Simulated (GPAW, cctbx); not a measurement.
# Bonding in TiN with Al on a Ti site as X-rays see it

Question: by how much does bonding change the X-ray structure factors of TiN with Al on a Ti site, and what does a routine refinement make of it?

The cell is our own: TiN with Al on a Ti site, neutral, in a cell of 16 atoms, repeated periodically, so this is a dense ordered array of defects; cell and atoms are relaxed. All numbers below are calculated.

## 1. Find the equilibrium geometry

The density hangs on the geometry, so cell and atoms are relaxed first, with the symmetry held. The cutoff is set higher than for the density because stress converges slowly with plane waves.

Settings: GPAW 26.7.0, PBE, 900 eV, 3×3×3 k-points, Fermi–Dirac width 0.1 eV, spin-polarised, BFGS to 0.04 eV/Å.

```console
$ OMP_NUM_THREADS=1 mpirun -n 4 gpaw python run.py > gpaw.log
```

```text
BFGS:    0     -143.621786        1.130660
BFGS:    1     -143.717908        0.838925
BFGS:    2     -143.836890        0.132875
BFGS:    3     -143.837664        0.127333
BFGS:    4     -143.842262        0.061000
BFGS:    5     -143.843144        0.038515
cell  5.9917 5.9917 5.9917  60.00 60.00 60.00
volume 152.102 A^3, largest force 0.039 eV/A, largest stress 0.17 GPa
```

After 5 steps the volume has changed by -0.9 % and the energy by -0.221 eV; the largest stress left is 0.17 GPa. It took 4.3 min on 4 cores of Intel(R) Xeon(R) Platinum 8488C (Sapphire Rapids) (shared host), peak memory 2.3 GiB.

Shortest distances after relaxation: Al–N 2.058 Å, N–Ti 2.118 Å, N–N 2.911 Å, Ti–Ti 2.996 Å.

Relaxed structure: Fm-3m (no. 225), a = 8.4735 Å, b = 8.4735 Å, c = 8.4735 Å, α = 90.00°, β = 90.00°, γ = 90.00°.

| atom | mult. | x | y | z |
| --- | --- | --- | --- | --- |
| Ti1 | 24 | 1/4 | 1/4 | 0 |
| Ti2 | 4 | 1/2 | 0 | 0 |
| Al1 | 4 | 0 | 0 | 0 |
| N1 | 24 | 0.2429 | 0 | 0 |
| N2 | 8 | 1/4 | 1/4 | 3/4 |

## 2. Density and charge transfer

X-rays see the whole electron density, so the PAW density is rebuilt with its core regions. Subtracting spherical free atoms from the same code cancels the cores and leaves the deformation density Δρ, the part due to bonding.

Settings: PBE, 550 eV, 4×4×4 k-points, Fermi–Dirac width 0.1 eV, spin-polarised; supercell of 16 atoms.

```console
$ OMP_NUM_THREADS=1 mpirun -n 4 gpaw python run.py > gpaw.log
```

```text
|iter:   1|       0s | -156.405036 | +0.35 |       |  +0.7999|
|iter:   2|       3s | -151.116899 | -0.72 | -0.84 |  +0.7667|
|iter:   3|       6s | -140.806807 | +0.36 | -0.91 |  +0.5110|
...
|iter:  15|      43s | -140.646850c| -6.77 | -4.49c|  +0.0003|
|iter:  16|      45s | -140.646850c| -7.14 | -5.07c|  -0.0002|
|iter:  17|      48s | -140.646851c| -7.49c| -5.34c|  +0.0000|
```

```text
grid (70, 70, 70)  electrons 223.000  moved by bonding 3.788 e
deformation density beyond 0.5 A of the nuclei: max 0.156, min -0.150 e/A^3
```

Deformation density in a plane through the shortest contact of the Al atom at the origin, in 0.01 e/Å³ (clipped at ±99); x from -1.6 to 3.7 Å, y from 2.4 down to -2.4 Å:

```text
 -7  -3   8  11   .   .  11   9  -2  -7   .   .  -5  -2   8  12
 -7  -1  10  15   .   .  15  11   0  -6   .   .  -8  -3   9  14
 -6  -3   5   9  13  13   9   6  -2  -6  -6  -7  -7  -4   3   9
 -2  -3  -1   4  10  11   5  -1  -3  -2   0  -1  -3  -3  -1   2
  7   0  -4  -7  -5  -4  -6  -5  -1   7  11  11   7   0  -3  -4
 11   8  -3 -10   .   .  -9  -5   7  10   .   .   9   6  -2  -5
 12  12  -1  -5   .   .  -4  -2  12  14   .   .  10   8  -3 -14
 11   8  -3 -10   .   .  -9  -5   7  10   .   .   9   6  -2  -5
  7   0  -4  -7  -5  -4  -6  -5   0   7  11  11   7   0  -3  -4
 -2  -3  -2   4  10  11   5  -1  -3  -2   0  -1  -3  -3  -1   2
 -6  -3   5   9  13  13   9   6  -2  -6  -6  -8  -7  -4   3   9
 -7  -1  10  15   .   .  15  11   0  -6   .   .  -8  -3   9  13
 -7  -3   8  11   .   .  11   9  -2  -7   .   .  -5  -2   8  12
```

Atoms in or within 0.15 Å of the plane: Ti (2.1, -2.1), Ti (2.1, 2.1), Al (0.0, 0.0), N (2.1, 0.0), N (0.0, 2.1), N (0.0, -2.1) Å. Dots mark points within about 0.45 Å of a nucleus; large values next to them are atomic features.

Along the shortest contact from the Al atom at the map's origin, Al–N at 2.06 Å, Δρ is +0.05 e/Å³ at the midpoint and highest, +0.14, 1.51 Å from Al (points within 0.5 Å of a nucleus left out): a modest build-up. At the midpoints of other shortest contacts it is +0.04 (Ti–N, 2.12 Å), -0.03 (N–N, 2.91 Å), -0.02 (Ti–Ti, 3.00 Å) and -0.03 (Ti–Al, 3.00 Å) e/Å³. Point values carry grid noise of about 0.01 e/Å³. The moments given at the start die out. The run needed 17 iterations, 78 s.

Voronoi charges that stand out: Al8 +0.537, Ti7 +0.357, N12 -0.401, N13 -0.401, Ti1 +0.387, Ti2 +0.387 e; medians by element: Ti +0.387, Al +0.537, N -0.402 e.

## 3. From the density to structure factors

The Fourier components of Δρ, added to those of the free atoms, give the static X-ray structure factors; the Mott–Bethe relation turns them into the Fourier components V of the potential that fast electrons feel.

```text
static structure factors of the conventional cell: F in electrons, V (Mott-Bethe) in volts
   h  k  l      d  |F| table  |F| free   |F| DFT   change   |V| free  |V| DFT  change %
   1  1  1  4.8922    26.057    26.135    26.386    0.252     0.434    0.388    -10.5
   0  2  0  4.2367    31.682    31.651    32.057    0.406     0.558    0.503     -9.8
   0  2  2  2.9958    29.103    28.873    29.144    0.271     0.452    0.434     -4.1
   1  3  1  2.5549    29.431    29.175    29.415    0.240     0.457    0.445     -2.6
   2  2  2  2.4461   338.654   337.705   326.544  -11.161     4.821    5.324     10.4
   0  4  0  2.1184   581.762   580.166   584.881    4.715    10.513   10.353     -1.5
   1  3  3  1.9440    30.561    30.445    30.709    0.264     0.511    0.504     -1.5
   0  4  2  1.8947    23.882    23.793    23.542   -0.251     0.348    0.355      2.0
   2  4  2  1.7296    22.175    22.154    21.910   -0.245     0.322    0.327      1.7
   3  3  3  1.6307    30.960    30.985    31.090    0.105     0.548    0.546     -0.4
   1  5  1  1.6307    13.123    13.140    12.690   -0.451     0.111    0.120      8.1
   0  4  4  1.4979   467.243   467.170   466.046   -1.124     7.151    7.170      0.3
   1  5  3  1.4323    15.682    15.777    15.734   -0.044     0.198    0.199      0.3
   2  4  4  1.4123    18.944    19.053    18.958   -0.095     0.278    0.279      0.5
```

The largest X-ray change is -11.16 e on 222, 3.3 % of |F|. For electrons V goes as (Z − F)/g², so a change of F counts against Z − F, which is small at low angle and wherever the atoms' terms cancel: |V| of 111 moves by -10.5 % (0.43 to 0.39 V) against +1.0 % in |F|. The tabulated Hartree–Fock atoms differ from the free DFT atoms by up to 1.60 e, so the choice of reference atom matters too.

The weak rows with an odd index exist only through the defect array; among them the largest relative change is on 151, which goes from 13.14 to 12.69 e (-3.4 %).

## 4. Refining ordinary atoms against data with bonding

Routine crystallography fits spherical atoms. To see the bias, intensities are simulated from tabulated atoms plus the DFT change ΔF, so that bonding alone can misfit (5028 reflections of the full sphere, merged to the counts below, to 0.5 Å, 1 % proportional noise plus counting noise, assumed isotropic U as listed, Δρ smeared by the mean U) and refined with cctbx over different ranges.

```
                    range  data      R1  GooF  U Ti1 (true 0.0036)  U Ti2 (true 0.0036)  U Al1 (true 0.0043)  U N1 (true 0.005)  largest shift (Å)  Δρ max, min (e/Å³)
                 all data   165  0.0064  1.54               0.0035               0.0035               0.0042             0.0050             0.0003         0.21, -0.16
 low resolution, d > 0.84    46  0.0080  2.50               0.0032               0.0032               0.0036             0.0052             0.0011         0.17, -0.14
     high order, d < 0.75   107  0.0047  0.91               0.0036               0.0036               0.0043             0.0051             0.0007         0.09, -0.09
occupancies free, d > 0.7    71  0.0068  2.05               0.0034               0.0035               0.0040             0.0056             0.0003         0.18, -0.13
```

With all data GooF is 1.54, so the misfit of spherical atoms stands above the noise; the top residual peak lies 0.69 Å from N and 1.37 Å from Al. No U is off by more than 3 s.u. at low resolution. With Ti1 held at 1 and the scale free, the other occupancies refine to Ti2 1.000(0.003), Al1 0.999(0.006), N1 1.022(0.008) and N2 1.030(0.011), within three s.u. of full.

## 5. Answer

Bonding moves 3.79 e in the primitive cell of TiN with Al on a Ti site and changes the structure factors of the conventional cell in the table above by at most 11.16 e (222, 3.3 %), and among reflections above 2 % of the strongest by up to 3.4 % (151). The shortest bond, Al–N, has Δρ = +0.05 e/Å³ at its midpoint. With all data GooF is 1.54, so the misfit of spherical atoms stands above the noise. Limits: static density, frozen cores, no spin–orbit coupling; a small neutral cell, so defects interact; no Hubbard U on Ti.

[Outputs are excerpts: Python notices, other lines and further rows are left out; steps that failed or that the build refused (PBEsol, TPSS) are not shown.]

[Logs are printed without paths, hosts, clocks, repeated set-up lines and the standing remarks that a program may print on its own settings, such as how far it seeks lower states.]
